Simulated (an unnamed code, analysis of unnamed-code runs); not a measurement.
# Migration in Li5AuO4 (C2/m): V_Li hop (2.7 Å), charge 0, part 2 of 5

Wanted: path and barrier of a jump of Li in Li5AuO4 (C2/m) at charge 0. The case: V_Li hop (2.7 Å), in a cell of 80 host atoms with 1 Li taken out.

unnamed code; plane-wave PAW DFT, PBEsol; nudged elastic band between two relaxed defect structures.

So far: The structure; Relaxation of the start point, charge 0.

### Step 2. Relaxation of the start point, charge 0 (continued)

Level of this step: plane-wave PAW DFT, PBEsol; relaxation of all atoms of a defect supercell (unnamed code).

Relaxation path:

| step | energy less that of the first step (eV) | largest force component (eV/Å) |
| --- | --- | --- |
| 1 | 0.0000 | 1.2488 |
| 2 | -0.5104 | 0.4332 |
| 3 | -0.7208 | 0.1253 |
| 4 | -0.7427 | 0.0419 |
| 5 | -0.7436 | 0.0099 |

The atoms that moved most (Å, from the sites as typed, ahead of the random displacement, the mean shift of all atoms taken out):

| atom | dx | dy | dz | length |
| --- | --- | --- | --- | --- |
| O55 | 0.149 | 0.088 | -0.128 | 0.215 |
| O34 | -0.152 | 0.086 | 0.125 | 0.215 |
| Li26 | 0.150 | 0.067 | 0.032 | 0.167 |
| Li65 | -0.149 | 0.068 | -0.032 | 0.167 |
| Li66 | -0.013 | 0.067 | -0.124 | 0.141 |
| Li47 | 0.011 | 0.068 | 0.122 | 0.140 |
| Li22 | -0.072 | -0.005 | 0.039 | 0.082 |
| Li42 | 0.071 | -0.008 | -0.037 | 0.080 |

Neighbours of Li68 at the end:

| atom | distance (Å) |
| --- | --- |
| O76 | 1.973 |
| O20 | 1.976 |
| O72 | 2.103 |
| O16 | 2.105 |
| Li64 | 2.724 |
| Au71 | 2.939 |
| Au12 | 2.941 |
| Li66 | 2.960 |
| Li47 | 2.963 |
| Li65 | 3.000 |
| Li26 | 3.001 |

Read from the output:

| Property | Result |
| --- | --- |
| free energy | -129960.7207 eV |
| total moment | 1 μB |
| integral of the absolute spin density | 1.084 μB |
| spin contamination | 4.43e-4 |
| r.m.s. move of the farther half of the atoms | 0.02385 Å |
| largest move from the ideal geometry of this structure, a common shift of the far atoms taken out | 0.2181 Å |

The relaxation gained 0.744 eV and ended with a largest force component of 0.0099 eV/Å.

### Step 3. Relaxation of the end point, charge 0

The end point is relaxed in the same cell and settings, so that the two energies compare. Atoms more than 3.2 Å from the middle of the hop start where the first relaxation left them, the nearer ones on or close to their ideal places, with small random displacements.

Input file q0_M1.end/input.yaml:

```yaml
crystal:
  lattice:
    - [9.40268524, 0.0, -0.02548652]
    - [0.0, 9.40405317, 0.0]
    - [-2.07562506, 0.0, 9.16358709]
  atoms:
    - { symbol: Li, position: [-0.00054288, 0.79201199, 0.24931911] }
    - { symbol: Li, position: [0.25402128, 0.29220883, 0.2524497] }
[... 13 atom lines left out ...]
    - { symbol: O, position: [0.37210138, 0.85260183, 0.37490926] }
[... 3 atom lines left out ...]
    - { symbol: O, position: [0.37210138, 0.14739817, 0.37490926] }
[... 5 atom lines left out ...]
    - { symbol: Li, position: [0.25, 0.21745358, 0.5] }
[... 7 atom lines left out ...]
    - { symbol: O, position: [0.37789862, 0.35260183, 0.62509074] }
[... 12 atom lines left out ...]
    - { symbol: Li, position: [0.5, 0.2075647, 0.25] }
[... 7 atom lines left out ...]
    - { symbol: O, position: [0.62210138, 0.35260183, 0.37490926] }
[... 9 atom lines left out ...]
    - { symbol: Li, position: [0.75, 0.21745358, 0.5] }
    - { symbol: Li, position: [0.5, 0.2075647, 0.75] }
[... 1 atom line left out ...]
    - { symbol: Li, position: [0.5, 0.282672, 0.5] }
[... 3 atom lines left out ...]
    - { symbol: O, position: [0.62789862, 0.85260183, 0.62509074] }
[... 3 atom lines left out ...]
    - { symbol: O, position: [0.62789862, 0.14739817, 0.62509074] }
[... 2 atom lines left out ...]
    - { symbol: O, position: [0.87095113, 0.14545948, 0.87552825] }
basis:
  ecutwfc: 420
  xc_grid: 2
hamiltonian:
  xc: pbesol
kpoints:
  mp_grid: { grid: [1, 1, 1], shift: [0.25, 0.25, 0.25] }
magnetization:
  spin_polarized: true
  initial_magnetization: 1
  spin_locking: { lock_magnetization: hard }
scf:
  occupations: { method: fixed }
  max_iter: 100
output:
  forces: true
relax:
  f_tol: 0.02
  max_steps: 70
  random_displacement: { amplitude: 0.01, seed: 7001 }
```

Started as:

```bash
dft run input.yaml --threads 4 --pin off --max-ram 14131MiB --backend cpu --events-out ev --progress --plain --runs-dir out
```

Numbers of over 12 decimals in the logs are rounded to 6 here.

What it wrote:

```text
[...]
Crystal: 79 atoms, lattice volume = 809.778 Å³
Basis set: ecut = 420 eV, 15817 PW (Γ), exchange–correlation on 128×128×128 points (8 copies of the dense FFT grid, shifted against one another)
Bands: 310, of which v1, the nominal top of the filled ones, is band 231 counted from 1 (230 counted from 0)
Symmetry: 1 space group operations
k-points: 1
[...]
Starting moments: Σ|m| = 1 μB on 79 of 79 sites
[...]
SCF iter   1: F=—  HF=-129997.590591 eV  |F-HF|=—  |Δ(HF+E_count)|=         —  Δρ=5.20e-2 (↑4.89e-2 ↓5.20e-2)  dr2=1.44e2  dr2_m=2.28e-1  M=1.000 μB ∫|m|=1.041 μB  β_m=0.30  ethr=3.10e-3  ⟨swp⟩=4.0  Hψ=1808  notcnv=0  defer=148
[...]
F+E_penalty+E_count = -129960.41695788 eV   max|allowed force component| = 1.052e-2 eV/Å
  atoms:
    - { symbol: Li, position: [-0.000655, 0.793155, 0.250175] }
    - { symbol: Li, position: [0.246086, 0.297200, 0.246447] }
[...]
- { symbol: O, position: [0.362768, 0.846782, 0.366066] }
[...]
- { symbol: O, position: [0.362812, 0.153966, 0.366241] }
[...]
- { symbol: Li, position: [0.249443, 0.216752, 0.499849] }
[...]
- { symbol: O, position: [0.379018, 0.351988, 0.624637] }
[...]
- { symbol: Li, position: [0.499769, 0.206210, 0.250519] }
    [... 7 atoms left out ...]
    - { symbol: O, position: [0.620789, 0.351968, 0.375615] }
    [... 9 atoms left out ...]
    - { symbol: Li, position: [0.750275, 0.216580, 0.500374] }
    - { symbol: Li, position: [0.500202, 0.206261, 0.749861] }
    [... 1 atom left out ...]
    - { symbol: Li, position: [0.500030, 0.269528, 0.500270] }
    [... 7 atoms left out ...]
    - { symbol: O, position: [0.637174, 0.153872, 0.634209] }
    [... 3 atoms left out ...]
[key lines of the parts left out:]
SCF converged after 11 iterations
Magnetization: 1.0000 μB (231.0000 up, 230.0000 down)
Free energy (F): -129960.416958 eV
Fermi energy:    5.226537 (↑ 5.226537, ↓ 5.223779) eV
```

Run time: 2.1 min. Hardware: 4 threads of Arm Neoverse V1, shared host; peak memory 2.4 GiB.

Relaxation path:

| step | energy less that of the first step (eV) | largest force component (eV/Å) |
| --- | --- | --- |
| 1 | 0.0000 | 1.7784 |
| 2 | -0.4667 | 0.2641 |
| 3 | -0.5501 | 0.0753 |
| 4 | -0.5534 | 0.0105 |

The atoms that moved most (Å, from the sites as typed, ahead of the random displacement):

| atom | dx | dy | dz | length |
| --- | --- | --- | --- | --- |
| O76 | 0.069 | 0.061 | 0.082 | 0.124 |
| Li68 | 0.000 | -0.123 | 0.002 | 0.124 |
| O20 | -0.069 | 0.062 | -0.080 | 0.122 |
| O72 | 0.069 | -0.055 | 0.081 | 0.120 |
| O16 | -0.069 | -0.055 | -0.082 | 0.120 |
| Li64 | -0.001 | 0.113 | 0.000 | 0.113 |
| Li2 | -0.061 | 0.047 | -0.056 | 0.095 |
| Li62 | 0.058 | 0.047 | 0.057 | 0.093 |

Neighbours of Li68 at the end:

| atom | distance (Å) |
| --- | --- |
| O76 | 1.925 |
| O20 | 1.925 |
| O34 | 1.964 |
| O55 | 1.964 |
| Li65 | 2.405 |
| Li26 | 2.407 |
| Li66 | 2.419 |
| Li47 | 2.420 |

Numbers from this step:

```
free energy                                                                                       : -129960.4170 eV
total moment                                                                                      : 1 μB
integral of the absolute spin density                                                             : 1.095 μB
spin contamination                                                                                : 0.001302
r.m.s. move of the farther half of the atoms                                                      : 0.01629 Å
largest move from the ideal geometry of this structure, a common shift of the far atoms taken out : 0.1265 Å
```

The relaxation gained 0.553 eV and ended with a largest force component of 0.011 eV/Å. The end lies 0.304 eV above the start.

(Continued in part 3 of 5.)

[Logs are printed without paths, hosts, clocks, repeated set-up lines and the standing remarks that a program may print on its own settings, such as how far it seeks lower states.]

[Hosts, paths, dates, database ids (printed as entryN), source tags and the programs' standing remarks are cut or masked in the printed files.]
